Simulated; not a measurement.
Entries from a set of simulations; values are calculated unless marked as measured. Some values are withheld and marked by numbers in brackets.

### Work function of Ni(111): what the settings cost and change

The cell holds 7 atoms: 7 Ni. Cell: a = 2.489 Å, b = 2.489 Å, c = 30.194 Å, α = 90.0°, β = 90.0°, γ = 60.0°. Vacuum lies along c.

```xyz
7
Lattice="2.4890 0.0000 0.0000 1.2445 2.1556 0.0000 0.0000 0.0000 30.1936" Properties=species:S:1:pos:R:3
Ni    0.0000    0.0000    9.0000
Ni    1.2445    0.7185   11.0323
Ni    2.4890    1.4370   13.0645
Ni    0.0000    0.0000   15.0968
Ni    1.2445    0.7185   17.1291
Ni    2.4890    1.4370   19.1614
Ni    0.0000    0.0000   21.1936
```

| Quantity | Value |
| --- | --- |
| method | plane-wave DFT, PBE, built-in PAW (and 6 further levels or steps) |
| program | unnamed code |
| settings of one run | metal Ni, face 111, setting PBE, built-in PAW (420 eV), starting moments 0.7 0.7 0.7 0.7 0.7 0.7 0.7 μB |
| cost | 10 runs, 80 min in all on 4 threads of Arm Neoverse N1, shared host (the runs of this entry) |
| notes | The program’s warnings: xc potential rough in thin density. The ladder’s slabs use the tabulated experimental lattice constant (two decimals; a low-temperature value for the alkali metals). |
| work function, PBE, built-in PAW (420 eV) | 5.066 eV |
| work function, LDA, built-in PAW (420 eV) | 5.453 eV |
| work function, r2SCAN, built-in PAW (500 eV) | [1] |
| work function, PBE, all layers relaxed | 5.058 eV |

Fill in the bracketed values.

[1] work function, r2SCAN, built-in PAW (500 eV) (Ni(111)): 4.840 eV. PBE on the default files gives 5.07 eV, and the settings tried spread the value from 4.84 to 5.45 eV.

[Logs are printed without paths, hosts, clocks, repeated set-up lines and the standing remarks that a program may print on its own settings, such as how far it seeks lower states.]

[Hosts, paths, dates, database ids (printed as entryN), source tags and the programs' standing remarks are cut or masked in the printed files.]

[Maps of the electrostatic potential energy from the program leave out the sawtooth potential of an applied field or a dipole correction, so their vacuum need not be flat; planar profiles and work functions include it.]
